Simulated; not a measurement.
# Sr on Ta(110): change of the work function, part 2 of 2

How does Sr on the shortbridge site change the work function of Ta(110) as the layer fills?

Plane-wave DFT, PBEsol, built-in PAW.

So far, work function, upper face (eV): step 2 (the clean slab) 4.82; step 3 (17 atoms, coverage 0.25 ML, cell 2x2) 2.04; step 4 (18 atoms, coverage 0.5 ML, cell 2x2) 3.02.

## 6. The slab at 0.25 ML, atoms frozen

This step: plane-wave DFT, PBEsol, built-in PAW.

System of this step: Sr/Ta(110). The cell holds 17 atoms: 16 Ta and 1 Sr. Cell: a = 5.733 Å, b = 5.733 Å, c = 28.382 Å, α = 90.0°, β = 90.0°, γ = 70.5°. Vacuum lies along c.

To see where the charge goes, the covered slab, the bare substrate and the adsorbate layer are each run at the same frozen positions and on the same grid.

The input, input.yaml:

```yaml
crystal:
  lattice:
    - [4.6810468914, -3.31, 0.0]
    - [4.6810468914, 3.31, 0.0]
    - [0.0, 0.0, 28.3823835106]
  atoms:
    - { symbol: Ta, position: [0.0, 0.0, 0.3170981041] }
    - { symbol: Ta, position: [0.25, 0.25, 0.3995620538] }
    - { symbol: Ta, position: [0.0020763737, -0.0019945412, 0.4802083964] }
    - { symbol: Ta, position: [0.2497348807, 0.252362961, 0.5566130306] }
    - { symbol: Ta, position: [0.0, 0.5, 0.3170981041] }
    - { symbol: Ta, position: [0.25, 0.75, 0.3995620538] }
    - { symbol: Ta, position: [-0.0020763737, 0.5019945412, 0.4802083964] }
    - { symbol: Ta, position: [0.2473185125, 0.7541544551, 0.5610136775] }
    - { symbol: Ta, position: [0.5, 0.0, 0.3170981041] }
    - { symbol: Ta, position: [0.75, 0.25, 0.3995620538] }
    - { symbol: Ta, position: [0.5024049344, -0.0021099807, 0.4803025832] }
    - { symbol: Ta, position: [0.7502651193, 0.247637039, 0.5566130306] }
    - { symbol: Ta, position: [0.5, 0.5, 0.3170981041] }
    - { symbol: Ta, position: [0.75, 0.75, 0.3995620538] }
    - { symbol: Ta, position: [0.4975950656, 0.5021099807, 0.4803025832] }
    - { symbol: Ta, position: [0.7526814875, 0.7458455449, 0.5610136775] }
    - { symbol: Sr, position: [0.0, 0.25, 0.656433879] }
kpoints:
  mp_grid: { grid: [6, 6, 1] }
hamiltonian:
  xc: pbesol
scf:
  occupations: { method: fermi_dirac, width: 0.1 }
  convergence: { dr2_threshold: 1.0e-08 }
efield:
  axis: 3
  dipole_correction: true
  ramp_position: 0.97
  ramp_width: 0.06
output:
  write_potential: true
  write_density: true
  volumetric_format: npy
```

Started as:

```sh
> dft run input.yaml --threads 4 --pin off --max-ram 6144MiB --backend cpu --events-out ev --progress --plain --runs-dir out
```

Wall time 2.1 min (4 threads of Arm Neoverse V1, shared host); peak memory 3.7 GiB.

This step gave:

- energy at zero smearing: -160386.8767 eV
- work function, upper face: 2.041 eV
- work function, lower face: 4.879 eV
- dipole along the normal: 0.4860 e·Å
- step between the vacuum levels: -2.838 eV

The work function of the upper face is 2.04 eV.

## 7. The substrate of the 0.25 ML cell alone

System of this step: Sr/Ta(110), substrate alone, atoms held. The cell holds 16 atoms: 16 Ta. Cell: a = 5.733 Å, b = 5.733 Å, c = 28.382 Å, α = 90.0°, β = 90.0°, γ = 70.5°. Vacuum lies along c.

The second part, atoms unmoved.

input.yaml, as its differences from that of step 6:

```diff
@@ -22,3 +22,2 @@
     - { symbol: Ta, position: [0.7526814875, 0.7458455449, 0.5610136775] }
-    - { symbol: Sr, position: [0.0, 0.25, 0.656433879] }
 kpoints:
```

It took 1.7 min on 4 threads; peak memory 3.5 GiB; 6.6 min of CPU time.

Numbers from this step:

| Property | Result |
| --- | --- |
| energy at zero smearing | -156893.5640 eV |
| work function, upper face | 4.830 eV |
| work function, lower face | 4.917 eV |
| dipole along the normal | 0.01492 e·Å |
| step between the vacuum levels | -0.08713 eV |

The work function of the upper face is 4.83 eV.

## 8. The adsorbate layer of the 0.25 ML cell alone

System of this step: Sr/Ta(110), adsorbate layer alone, atoms held. The cell holds 1 atom: 1 Sr. Its edges and angles: a = 5.733 Å, b = 5.733 Å, c = 28.382 Å, α = 90.0°, β = 90.0°, γ = 70.5°. Vacuum lies along c.

The third part; a free layer of atoms may carry a moment, so spin is on.

input.yaml, the sections that differ from step 7:

```yaml
crystal:
  lattice:
    - [4.6810468914, -3.31, 0.0]
    - [4.6810468914, 3.31, 0.0]
    - [0.0, 0.0, 28.3823835106]
  atoms:
    - { symbol: Sr, position: [0.0, 0.25, 0.656433879], spin: 1.0 }
magnetization:
  spin_polarized: true
# kpoints, hamiltonian, scf, efield, output: as in step 7
```

Wall time 13 s (4 threads); peak memory 1 GiB; 50 s of CPU time.

This step gave:

```
energy at zero smearing : -3490.6860 eV
dipole along the normal : 2.33e-6 e·Å
```

At this spacing and smearing the free layer keeps no moment.

## 9. Where the charge went at 0.25 ML

This step: plane-wave DFT, PBEsol, built-in PAW; density difference on adsorption.

The densities of the parts are taken from that of the whole and averaged over planes; the first moment of what is left gives the step in the potential.

Numbers from this step:

| Property | Result |
| --- | --- |
| largest charge moved | 0.008764 e/Å² |
| potential step from the moved charge | -2.751 eV |

The electron density difference oscillates, so the rows of the table below give means over windows of 1.92 Å about each position, cut where the curve ends. Its maxima inside the range that stand out by 2 % of the span (Å: e/Å³): 8.4: 5.3e-4, 10.6: 3.5e-4, 12.7: 4.6e-4, 13.7: 7.8e-4, 15.8: 0.00132, 17.3: 0.0129, 19.2: -0.00218. Its minima: 9.6: -3.1e-4, 11.8: -3.5e-4, 13.3: 2.2e-5, 15.2: -0.00259, 16.3: -0.00476, 18.8: -0.00366, 20.0: -0.00417.

Planar mean, whole system less its parts. Electron density difference against z; means over each step:

```tsv
z (Å)	electron density difference (e/Å³)
2.88	-4.9e-8
4.80	-3.4e-6
6.72	-9.0e-5
8.64	8.7e-5
10.56	1.6e-5
12.48	8.2e-5
14.40	-9.3e-4
16.32	0.00233
18.24	0.00151
20.16	-0.00287
22.08	-1.6e-4
24.00	2.5e-5
25.92	2.4e-6
27.84	1.7e-7
```

Planar mean, whole system less its parts. Table of electrons moved below z by z:

z (Å), electrons moved below z (e/Å²) and a bar from the least value:
```
        4    0.00000 #####
        5    0.00000 #####
        6   -0.00001 #####
        7   -0.00008 #####
        8   -0.00019 #####
        9    0.00008 #####
       10   -0.00010 #####
       11    0.00007 #####
       12   -0.00012 #####
       13    0.00014 ######
       14    0.00048 #######
       15   -0.00090 ###
       16   -0.00181 
       17    0.00025 ######
       18    0.00875 ##############################
       19    0.00608 ######################
       20    0.00296 ##############
       21    0.00029 ######
       22   -0.00010 #####
       23   -0.00005 #####
       24   -0.00002 #####
       25    0.00000 #####
       26    0.00000 #####
```

## 10. A changed input

This step: plane-wave DFT, PBEsol, built-in PAW, but for the change named below.

System of this step: Sr/Ta(110). The cell holds 18 atoms: 16 Ta and 2 Sr. Its edges and angles: a = 5.733 Å, b = 5.733 Å, c = 28.382 Å, α = 90.0°, β = 90.0°, γ = 70.5°. Vacuum lies along c.

A run with a changed input: it repeats the earlier run at 0.5 ML with kpoints.mp_grid.grid from [6, 6, 1] to [5, 5, 1] and magnetization to spin_polarized: true.

The input, input.yaml:

```yaml
crystal:
  lattice:
    - [4.6810468914, -3.31, 0.0]
    - [4.6810468914, 3.31, 0.0]
    - [0.0, 0.0, 28.3823835106]
  atoms:
    - { symbol: Ta, position: [0.0, 0.0, 0.3170981041], spin: 0.5 }
    - { symbol: Ta, position: [0.25, 0.25, 0.3995620538], spin: -2.0 }
    - { symbol: Ta, position: [0.0, 0.0, 0.480310962], spin: -1.0 }
    - { symbol: Ta, position: [0.25, 0.25, 0.5576691452], spin: -4.0 }
    - { symbol: Ta, position: [0.0, 0.5, 0.3170981041], spin: 2.0 }
    - { symbol: Ta, position: [0.25, 0.75, 0.3995620538], spin: 4.0 }
    - { symbol: Ta, position: [0.0, 0.5, 0.480310962], spin: 4.0 }
    - { symbol: Ta, position: [0.25, 0.75, 0.5576691452], spin: 4.0 }
    - { symbol: Ta, position: [0.5, 0.0, 0.3170981041], spin: 2.0 }
    - { symbol: Ta, position: [0.75, 0.25, 0.3995620538], spin: -4.0 }
    - { symbol: Ta, position: [0.5, 0.0, 0.480310962], spin: 0.5 }
    - { symbol: Ta, position: [0.75, 0.25, 0.5576691452], spin: 2.0 }
    - { symbol: Ta, position: [0.5, 0.5, 0.3170981041], spin: 2.0 }
    - { symbol: Ta, position: [0.75, 0.75, 0.3995620538], spin: 1.0 }
    - { symbol: Ta, position: [0.5, 0.5, 0.480310962], spin: 4.0 }
    - { symbol: Ta, position: [0.75, 0.75, 0.5576691452], spin: -4.0 }
    - { symbol: Sr, position: [0.0, 0.25, 0.6829018959], spin: 4.0 }
    - { symbol: Sr, position: [0.5, 0.75, 0.6829018959], spin: 4.0 }
kpoints:
  mp_grid: { grid: [5, 5, 1] }
hamiltonian:
  xc: pbesol
scf:
  occupations: { method: fermi_dirac, width: 0.1 }
  convergence: { dr2_threshold: 1.0e-08 }
efield:
  axis: 3
  dipole_correction: true
  ramp_position: 0.97
  ramp_width: 0.06
relax:
  f_tol: 0.02
  max_steps: 60
  constraints: [{ sites: [0, 1, 4, 5, 8, 9, 12, 13] }]
output:
  bader: true
  dos: { projected: true, e_range: [-8, 4] }
  write_potential: true
  write_density: true
  volumetric_format: npy
magnetization:
  spin_polarized: true
```

Wall time 26 min (4 threads); peak memory 5.2 GiB.

```tsv
quantity	this run	earlier run	difference
work function, upper face (eV)	3.019	3.025	-0.0057
work function, lower face (eV)	4.909	4.901	0.0081
dipole along the normal (e·Å)	0.3236	0.3213	0.0024
total moment (μB)	3.70e-4	0	3.7e-4
```

What moves beyond 0.01 in its unit (for the dipole 0.5 % and 5e-5 e·Å): dipole along the normal (+0.00236 e·Å).

The change shows in the results, which are not taken further.

## 11. Results

```json
{
 "work function of the clean face": "4.82 eV",
 "work function at 0.25 ML": "2.04 eV",
 "work function at 0.5 ML": "3.02 eV",
 "dipole per adsorbate at 0.25 ML, positive end outwards": "2.26 D",
 "step of the potential from the moved charge at 0.25 ML, upper less lower side, atoms held": "-2.75 eV"
}
```

In words: Sr lowers the work function of Ta(110) at the lowest coverage, by 2.78 eV: the adsorbate layer has its positive end outwards. The slab has 4 layers, at the tabulated experimental lattice constant, one starting site was run, and quantum-size effects of a slab this thin can reach one or two tenths of an eV.

[Logs are printed without paths, hosts, clocks, repeated set-up lines and the standing remarks that a program may print on its own settings, such as how far it seeks lower states.]

[Hosts, paths, dates, database ids (printed as entryN), source tags and the programs' standing remarks are cut or masked in the printed files.]

[Maps of the electrostatic potential energy from the program leave out the sawtooth potential of an applied field or a dipole correction, so their vacuum need not be flat; planar profiles and work functions include it.]
